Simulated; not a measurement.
# What other settings do to the phonons of CaH2S2 (built on the sites of a database entry of CaH2O2), part 2 of 2

Which inputs matter for the phonons of CaH2S2 (built on the sites of a database entry of CaH2O2), and which break the run?

DFT PBEsol, scalar-relativistic, plane waves, PAW.

So far. Step 2 (Modes at Γ): Before it was imposed, the acoustic sum rule was missed by 1.2e-4 eV/Å² and the charge sum rule by 5.2e-4 e. Small misses are needed for a sound result but don't prove that mesh and cutoff are converged. The lowest optical mode is real, 154 cm⁻¹.

The structure was built from a prototype and need not be the compound's stable phase.

## 3. The dispersion

Stability and thermal properties need the whole zone. Linear response on a 3×3×2 q mesh gives force constants as far as a supercell of that size would, and the tensors from the zone-centre run are typed in so that the long-range dipole term is interpolated apart.

Input file input.yaml:

```yaml
crystal:
  lattice:
    - [4.3236979803, 0.0, 0.0]
    - [-2.1618489902, 3.7444322892, 0.0]
    - [0.0, 0.0, 5.7849619197]
  atoms:
    - { symbol: Ca, position: [0.0, 0.0, 0.0] }
    - { symbol: H, position: [0.3333333333, 0.6666666667, 0.5379721974] }
    - { symbol: H, position: [0.6666666667, 0.3333333333, 0.4620278026] }
    - { symbol: S, position: [0.3333333333, 0.6666666667, 0.7727854978] }
    - { symbol: S, position: [0.6666666667, 0.3333333333, 0.2272145022] }
kpoints:
  mp_grid: { grid: [6, 6, 4] }
hamiltonian:
  xc: pbesol
scf:
  occupations: { method: fixed }
output:
  eigenvalues: true
phonons:
  method: dfpt
  qmesh: [3, 3, 2]
  temperatures: { t_max: 1000, t_step: 50 }
  qpath:
    path:
      - [[0.0, 0.0, 0.0], [0.5, 0.0, 0.0], [0.33333333, 0.33333333, 0.0], [0.0, 0.0, 0.0], [0.0, 0.0, 0.5], [0.5, 0.0, 0.5], [0.33333333, 0.33333333, 0.5], [0.0, 0.0, 0.5]]
      - [[0.5, 0.0, 0.5], [0.5, 0.0, 0.0]]
      - [[0.33333333, 0.33333333, 0.5], [0.33333333, 0.33333333, 0.0]]
    npoints: 10
  non_analytic_term:
    high_frequency_dielectric_tensor: [[3.7917, 0.0, 0.0], [0.0, 3.7917, 0.0], [0.0, 0.0, 3.4933]]
    born_effective_charges:
      - { species: Ca, tensor: [[2.446, 0.0, 0.0], [0.0, 2.446, 0.0], [0.0, 0.0, 1.761]] }
      - { species: H, tensor: [[0.1171, 0.0, 0.0], [0.0, 0.1171, 0.0], [0.0, 0.0, 0.2646]] }
      - { species: H, tensor: [[0.1171, 0.0, 0.0], [0.0, 0.1171, 0.0], [0.0, 0.0, 0.2646]] }
      - { species: S, tensor: [[-1.3401, 0.0, 0.0], [0.0, -1.3401, 0.0], [0.0, 0.0, -1.1451]] }
      - { species: S, tensor: [[-1.3401, 0.0, 0.0], [0.0, -1.3401, 0.0], [0.0, 0.0, -1.1451]] }
    source: "zone-centre run at this cell"
```

The run is started by

```
> dft run input.yaml --threads 8 --pin off --max-ram 14336MiB --backend cpu --events-out ev --progress --plain --runs-dir out
```

Numbers of over 12 decimals in the logs are rounded to 6 here.

The log of the run:

```text
Warning: phonons: the dynamical matrix that this run interpolates holds no multipole term above the dipole-dipole one, and a site of this crystal is no centre of inversion, so its interpolated transverse optical and acoustic branches and sound speeds can stay off near Gamma, and the density of states and the thermodynamics with them. What a run solves at a wave vector of phonons.qpoints, Gamma apart, where the deck admits one, is free of this, and under fd what a larger phonons.supercell samples
[...]
Crystal: 5 atoms, lattice volume = 93.657 Å³
Basis set: ecut = 420 eV, 1825 PW (Γ), exchange–correlation on 60×60×80 points (8 copies of the dense FFT grid, shifted against one another)
Bands: 17, of which v1, the nominal top of the filled ones, is band 12 counted from 1 (11 counted from 0)
Symmetry: 12 space group operations
k-points: 24 of 144
[...]
SCF iter   1: F=—  HF=-3599.408339 eV  |F-HF|=—  |Δ(HF+E_count)|=         —  Δρ=4.65e-3  dr2=2.36e-2  ethr=1.77e-3  ⟨swp⟩=4.7  Hψ=1969  notcnv=0  defer=63
[...]
SCF iter  10: F=-3599.402737 eV  HF=-3599.402737 eV  |F-HF|=0.00e0  |Δ(HF+E_count)|=  1.59e-11  Δρ=2.40e-8  dr2=5.11e-13  ethr=1.00e-12  ⟨swp⟩=12.7  Hψ=3143  notcnv=0
SCF 1 converged in 10 iterations: F = -3599.402737 eV  dr2 = 5.11e-13
[...]
NSCF: frozen V_eff on 24 k-points
[...]
DFPT response loops at q = (0, 0, 0) (fractional): preconditioner auto → Resta (q_TF=auto, 2.174 Å⁻¹)  ε∞=4.3 (no band partly filled); β = 1.00, the filter's whole step (`scf.mixing.beta` (0.50) is not read by the response loops at its default; to damp them type it under 1.00, their step now; it binds the ground state too); Broyden in place of MSR1
[...]
SCF converged after 10 iterations
Free energy (F): -3599.402737 eV
[...]
Internal energy: -3599.402737 eV  (E = F + TS)
E sigma→0 (E₀):  -3599.402737 eV
Fermi energy:    2.678849 eV
[...]
--- Band table (eV; the first three rows and the last of 24) ---
  k-point 0: bands = [... 8 lower, 1.3863, 1.3863, 2.6788, 2.6788, 6.4027, 6.5173, 7.3038, 7.6978, ... 1 higher]
  k-point 1: bands = [... 8 lower, 1.4525, 1.4525, 2.5729, 2.5729, 6.3305, 7.0726, 7.6011, 7.6011, ... 1 higher]
  k-point 2: bands = [... 8 lower, 1.5321, 1.5321, 2.4546, 2.4546, 6.3932, 7.5094, 7.5094, 7.5855, ... 1 higher]
  k-point 23: bands = [... 8 lower, 0.9843, 1.5645, 1.5656, 1.5656, 7.5698, 7.5698, 8.0726, 8.8359, ... 1 higher]
--- Phonons (Γ-DFPT): 6 representative perturbations + reference (Σ response iterations 19) ---
  ASR residual: 6.197e-5 → 0.000e0 eV/Å²; symmetrization residual: 5.952e-7 eV/Å²
  ASR residual per site (eV/Å²): 2.34e-5 3.75e-6 3.75e-6 6.20e-5 6.20e-5
[...]
--- Phonons (arbitrary-q DFPT): 6 irreducible q on the 3×3×2 mesh ---
  q = [0.0000, 0.0000, 0.0000] (star 1, of the zone-centre solve; hermiticity 4.48e-8, symmetrization 1.40e-11): -0.00 -0.00 0.00 153.51 153.51 202.56 205.80 205.80 226.51 250.23 250.23 464.62 464.62 2557.41 2562.73
  q = [0.0000, 0.0000, -0.5000] (star 1, 6 solved perturbations in 213 linear systems a pass and spin channel, the states on 47 of 144 k-point pairs; hermiticity 1.99e-6, symmetrization 1.02e-6): 34.81 34.81 62.72 148.44 148.44 194.40 225.12 225.12 265.17 345.05 345.05 394.69 394.69 2559.98 2565.26
  q = [0.0000, 0.3333, 0.0000] (star 6, 9 solved perturbations on 84 of 144 k-point pairs; hermiticity 6.72e-8, symmetrization 2.56e-11): 48.34 52.22 114.98 149.89 159.03 184.44 197.41 205.94 233.58 259.86 316.35 454.12 481.38 2556.82 2559.11
[...]
sum rule: each row above includes the acoustic sum rule's correction from the zone centre's row sums; it moved no ω² by more than (1.01 cm⁻¹)²
  mesh force constants: q→R imaginary residual 1.49e-16; ASR residual 6.197e-5 → 0.000e0 eV/Å²; symmetrization residual 2.487e-14 eV/Å²
  interpolated dispersion: 94 rows × 15 modes
  density of states and harmonic sums: on the 18×18×12 q-mesh, interpolated from the force constants of a 3×3×2 supercell (with the dipole–dipole term of supplied tensors)
  largest difference from the sums on the solved wave vectors: F 3.20e-2 eV, S 4.64e-5 and C_V 1.43e-5 eV/K
  zero-point energy: 0.498168 eV/cell   skipped modes (ω ≤ 0): 3   left out of the sums: 5.14e-5 of the cell's modes: C_V's classical limit lies that fraction below 3 k_B per atom; for a crystal, a wire or a layer, F and S can be off by more, and a phonons.interpolated_qmesh denser along its periods is the remedy for the sampling
```

Wall time 38 s (8 threads of Intel Xeon Platinum 8375C at 2.90GHz (Ice Lake), shared host); peak memory 0.77 GiB; 4.4 min of CPU time.

Numbers from this step:

```yaml
sum_rule_residual_before_enforcement: 6.20e-5 eV/Å²
lowest_frequency_on_the_path: 0 cm⁻¹
highest_frequency_on_the_path_or_at_a_solved_wavevector: 2568 cm⁻¹
mean_frequency: 535.7 cm⁻¹
debye_temperature_second_moment: 1792 K
logarithmic_mean_frequency: 261.3 cm⁻¹
lowest_mode_on_the_q_mesh_acoustic_modes_at_gamma_apart: 26.09 cm⁻¹
zero_point_energy_per_atom: 99.63 meV
heat_capacity_at_300_k: 19.23 J/(mol atoms K)
vibrational_entropy_at_300_k: 25.61 J/(mol atoms K)
edges_of_the_widest_gap_between_branches_on_path_and_mesh: 519.4, 2556 cm⁻¹
```

Frequencies (cm⁻¹) solved at each irreducible wavevector; negative means imaginary. Frequencies by wavevector, by row:

```
q in reciprocal lattice units  star  mode 1  mode 2  mode 3  mode 4  mode 13  mode 14  mode 15
                        0 0 0     1       0       0       0   153.5    464.6     2557     2563
                     0 0 -0.5     1    34.8    34.8    62.7   148.4    394.7     2560     2565
                   0 0.3333 0     6    48.3    52.2     115   149.9    481.4     2557     2559
                0 0.3333 -0.5     6    34.9    56.3   112.2   156.7    452.6     2558     2558
              0.3333 0.3333 0     2    26.1   115.9   115.9   152.5    519.4     2557     2557
           0.3333 0.3333 -0.5     2    71.2   112.9   112.9   155.6    436.5     2557     2557
```

Symmetry leaves 6 wavevectors to solve. The lowest mode among them, the acoustic zeros apart, lies at q = (0.333, 0.333, 0) and is real, 26.1 cm⁻¹.

## 4. Test: Raman by displacements

The change under test: Raman by displacements. Against the base run the input also has its own field response in place of the typed tensors and a cap on SCF iterations.

input.yaml, the sections that differ from step 3:

```yaml
scf:
  occupations: { method: fixed }
  max_iter: 80
phonons:
  method: fd
  dielectric: true
  rigid_motions: translations
  supercell: [1, 1, 1]
  raman: true
# crystal, kpoints, hamiltonian, output: as in step 3
```

The log of the run:

```text
Error: invalid value for `phonons.raman`: set with method: fd — Raman tensors are formed of the response to a field inside a basis, which finite displacements do not solve; remove raman or use method: dfpt
```

The job ended after 0.02 s (8 threads; peak memory 0.043 GiB).

The input was rejected at the start.

The program's message: “Error: invalid value for `phonons.raman`: set with method: fd — Raman tensors are formed of the response to a field inside a basis, which finite displacements do not solve; remove raman or use method: …”

The fault put into the input: Raman tensors asked of finite displacements.

## 5. Test: SCF threshold 1e-07 eV

The change under test: SCF threshold 1e-07 eV. Left out, the threshold of a response run is 1e-10 eV or tighter, since second derivatives need a tighter ground state than energies do; the typed value is looser. Against the base run the input also has a 2×2×2 q mesh and its own field response in place of the typed tensors.

input.yaml, the sections that differ from step 4:

```yaml
scf:
  occupations: { method: fixed }
  convergence: { dr2_threshold: 1.0e-07 }
phonons:
  method: dfpt
  dielectric: true
  rigid_motions: translations
  qmesh: [2, 2, 2]
  temperatures: { t_max: 1000, t_step: 50 }
  qpath:
    path:
      - [[0.0, 0.0, 0.0], [0.5, 0.0, 0.0], [0.33333333, 0.33333333, 0.0], [0.0, 0.0, 0.0], [0.0, 0.0, 0.5], [0.5, 0.0, 0.5], [0.33333333, 0.33333333, 0.5], [0.0, 0.0, 0.5]]
      - [[0.5, 0.0, 0.5], [0.5, 0.0, 0.0]]
      - [[0.33333333, 0.33333333, 0.5], [0.33333333, 0.33333333, 0.0]]
    npoints: 10
# crystal, kpoints, hamiltonian, output: as in step 4
```

The log of the run:

```text
[...]
Crystal: 5 atoms, lattice volume = 93.657 Å³
Basis set: ecut = 420 eV, 1825 PW (Γ), exchange–correlation on 60×60×80 points (8 copies of the dense FFT grid, shifted against one another)
Bands: 17, of which v1, the nominal top of the filled ones, is band 12 counted from 1 (11 counted from 0)
Symmetry: 12 space group operations
k-points: 47 of 144 (irreducible under 2 space group operations, time reversal used)
[...]
SCF iter   1: F=—  HF=-3599.408344 eV  |F-HF|=—  |Δ(HF+E_count)|=         —  Δρ=4.65e-3  dr2=2.36e-2  ethr=1.77e-3  ⟨swp⟩=4.7  Hψ=3855  notcnv=0  defer=129
[...]
SCF iter   6: F=-3599.402737 eV  HF=-3599.402737 eV  |F-HF|=2.38e-7  |Δ(HF+E_count)|=   2.74e-6  Δρ=7.21e-6  dr2=6.56e-8  ethr=4.17e-10  ⟨swp⟩=14.7  Hψ=8118  notcnv=0
SCF 1 converged in 6 iterations: F = -3599.402737 eV  dr2 = 6.56e-8
[...]
Bands: 13, of which v1, the nominal top of the filled ones, is band 12 counted from 1 (11 counted from 0)
k-points: 42 of 144 (irreducible under 4 space group operations)
[...]
Eigensolver: Dense (42 Hₖ)
SCF iter   1: F=—  HF=-3599.400789 eV  |F-HF|=—  |Δ(HF+E_count)|=         —  Δρ=1.32e-4  dr2=3.27e-6  ethr=1.00e-1
[...]
SCF iter   3: F=-3599.400793 eV  HF=-3599.400793 eV  |F-HF|=2.36e-8  |Δ(HF+E_count)|=   1.35e-6  Δρ=2.84e-6  dr2=1.36e-8  ethr=3.81e-9
SCF 1 converged in 3 iterations: F = -3599.400793 eV  dr2 = 1.36e-8
[...]
SCF converged after 6 iterations
Free energy (F): -3599.402737 eV
[...]
Internal energy: -3599.402737 eV  (E = F + TS)
E sigma→0 (E₀):  -3599.402737 eV
Fermi energy:    2.678905 eV
[...]
--- Band table (eV; the first three rows and the last of 47) ---
  k-point 0: bands = [... 8 lower, 1.3863, 1.3863, 2.6789, 2.6789, 6.4029, 6.5177, 7.3039, 7.6979, ... 1 higher]
  k-point 1: bands = [... 8 lower, 1.4525, 1.4525, 2.5729, 2.5729, 6.3306, 7.0731, 7.6012, 7.6012, ... 1 higher]
  k-point 2: bands = [... 8 lower, 1.5322, 1.5322, 2.4547, 2.4547, 6.3933, 7.5094, 7.5094, 7.5860, ... 1 higher]
  k-point 46: bands = [... 8 lower, 0.8109, 1.3947, 1.5238, 2.0539, 6.7630, 7.2402, 8.1705, 8.6924, ... 1 higher]
[...]
ASR residual: 4.075e-3 → 0.000e0 eV/Å²; symmetrization residual: 5.003e-7 eV/Å²
  ASR residual per site (eV/Å²): 4.07e-3 1.90e-3 1.90e-3 5.16e-4 5.16e-4
[...]
ε∞ (high-frequency dielectric tensor):
        3.791415     0.000000     0.000000
       -0.000000     3.791415     0.000000
        0.000000     0.000000     3.493334
  ε⁰ (static dielectric tensor: ions relaxed, cell fixed):
        6.386157     0.000000     0.000000
       -0.000000     6.386157     0.000000
        0.000000     0.000000     4.794683
  ε⁰ − ε∞ (ionic part):
        2.594742     0.000000     0.000000
        0.000000     2.594742    -0.000000
        0.000000    -0.000000     1.301349
[...]
Born effective charges Z* (e; rows j = field, columns β = displacement):
    site 0:
         2.44550   -0.00000    0.00000
        -0.00000    2.44550    0.00000
         0.00000    0.00000    1.76091
    site 1:
         0.11680   -0.00000    0.00000
        -0.00000    0.11680    0.00000
         0.00000    0.00000    0.26474
    site 2:
         0.11680   -0.00000    0.00000
        -0.00000    0.11680    0.00000
         0.00000    0.00000    0.26474
    site 3:
        -1.33955    0.00000   -0.00000
         0.00000   -1.33955   -0.00000
        -0.00000   -0.00000   -1.14519
    site 4:
        -1.33955    0.00000   -0.00000
         0.00000   -1.33955   -0.00000
        -0.00000   -0.00000   -1.14519
  Z* charge neutrality: 1.030e-3 e pre-enforcement
  solved inside a basis spanned on kpoints, on 6×6×4 k-points, its susceptibility summed on 10×10×6: ε∞ is read to err by 9.2e-3, Z* by 2.1e-2 e (field_mesh: kpoints solves on kpoints); Z* is corrected for what the basis lacks
  optical modes at Γ without the LO–TO term, one row a degenerate level:
      ω (cm⁻¹)  modes    IR ((D/Å)²/amu)
        153.51      2             0.0000
        202.56      1             0.0000
        205.78      2             2.0224
        226.51      1             2.9009
        250.21      2            11.2767
        464.60      2             0.0000
       2557.41      1             0.0000
       2562.74      1             3.9797
  optical modes at Γ + LO–TO along q̂ = [1.0000, 0.0000, 0.0000]:
      ω (cm⁻¹)  modes    IR ((D/Å)²/amu)
        153.51      2             0.0000
        202.56      1             0.0000
        205.78      1             1.0112
        210.87      1             0.1143
        226.51      1             2.9009
        250.21      1             5.6384
        316.90      1             6.5352
        464.60      2             0.0000
[...]
optical modes at Γ + LO–TO along q̂ = [0.0000, 1.0000, 0.0000]:
      ω (cm⁻¹)  modes    IR ((D/Å)²/amu)
[...]
316.90      1             6.5352
        464.60      2             0.0000
       2557.41      1             0.0000
       2562.74      1             3.9797
  optical modes at Γ + LO–TO along q̂ = [0.0000, 0.0000, 1.0000]:
      ω (cm⁻¹)  modes    IR ((D/Å)²/amu)
        153.51      2             0.0000
        202.56      1             0.0000
        205.78      2             2.0224
        250.21      2            11.2767
        264.85      1             2.8779
        464.60      2             0.0000
       2557.41      1             0.0000
       2567.81      1             4.0028
--- Phonons (arbitrary-q DFPT): 4 irreducible q on the 2×2×2 mesh ---
[...]
interpolated dispersion: 94 rows × 15 modes
[...]
```

It took 31 s on 8 threads; peak memory 0.74 GiB; 3.6 min of CPU time.

Numbers from this step:

- sum-rule residual before enforcement: 0.004075 eV/Å²
- miss of the charge sum rule: 0.001030 e
- estimated error of the dielectric tensor: 0.009205
- estimated error of the Born charges: 0.02066 e
- mean frequency: 535.8 cm⁻¹
- logarithmic mean frequency: 262.2 cm⁻¹
- largest Born charge (third of the trace): 2.217 e
- mean static dielectric constant: 5.856
- lowest mode on the q mesh (acoustic modes at Γ apart): 33.74 cm⁻¹
- zero-point energy per atom: 99.64 meV
- vibrational entropy at 300 K: 25.53 J/(mol atoms K)
- edges of the widest gap between branches, on path and mesh: 509.1, 2557 cm⁻¹

Frequencies (cm⁻¹) solved at each irreducible wavevector; negative means imaginary. Frequencies by wavevector, by row:

```
q in reciprocal lattice units  star  mode 1  mode 2  mode 3  mode 4  mode 13  mode 14  mode 15
                        0 0 0     1       0       0       0   153.5    464.6     2557     2563
                     0 0 -0.5     1    34.8    34.8    62.7   148.4    394.7     2560     2565
                     0 -0.5 0     3    55.5      62   132.2   145.1    486.3     2557     2558
                  0 -0.5 -0.5     3    33.7    60.8     131   156.8    462.7     2557     2558
```

Without the LO-TO term. Patterns of degenerate modes are one choice out of their space. Modes at Γ, with each element's share of the kinetic energy:

```
mode  frequency (cm⁻¹)  symmetry  Ca %  H %  S %
   1               0.0  acoustic    38    2   60
   2               0.0  acoustic    38    2   60
   3               0.0  acoustic    38    2   60
   4             153.5        Eg     0    1   99
   5             153.5        Eg     0    1   99
   6             202.6       A1g     0    3   97
   7             205.8        Eu    34   56   11
   8             205.8        Eu    34   56   11
   9             226.5       A2u    62    1   37
  10             250.2        Eu    29   42   29
  11             250.2        Eu    29   42   29
  12             464.6        Eg     0   99    1
  13             464.6        Eg     0   99    1
  14            2557.4       A1g     0   97    3
  15            2562.7       A2u     0   97    3
```

With SCF threshold 1e-07 eV the modes at Γ move by less than 0.1 cm⁻¹.

## 6. Summary of results

| Item | Value |
| --- | --- |
| highest optical mode at the zone centre (no LO-TO term), base | 2563 cm⁻¹ |
| lowest optical zone-centre mode, base | 154 cm⁻¹ |
| highest optical mode at the zone centre (no LO-TO term), SCF threshold 1e-07 eV | 2563 cm⁻¹ |
| lowest optical zone-centre mode, SCF threshold 1e-07 eV | 154 cm⁻¹ |

In words: With Raman by displacements the run was refused at the start: Raman tensors asked of finite displacements. With SCF threshold 1e-07 eV the modes at Γ move by less than 0.1 cm⁻¹. The program warns that the interpolation holds no quadrupole term, so branches close to Γ can be off in this crystal. The starting cell was built on a prototype and not taken from a measurement, so the phase need not exist. These are harmonic frequencies at zero temperature: anharmonic shifts, linewidths and thermal expansion are left out.

[Logs are printed without paths, hosts, clocks, repeated set-up lines and the standing remarks that a program may print on its own settings, such as how far it seeks lower states.]

[Hosts, paths, dates, database ids (printed as entryN), source tags and the programs' standing remarks are cut or masked in the printed files.]
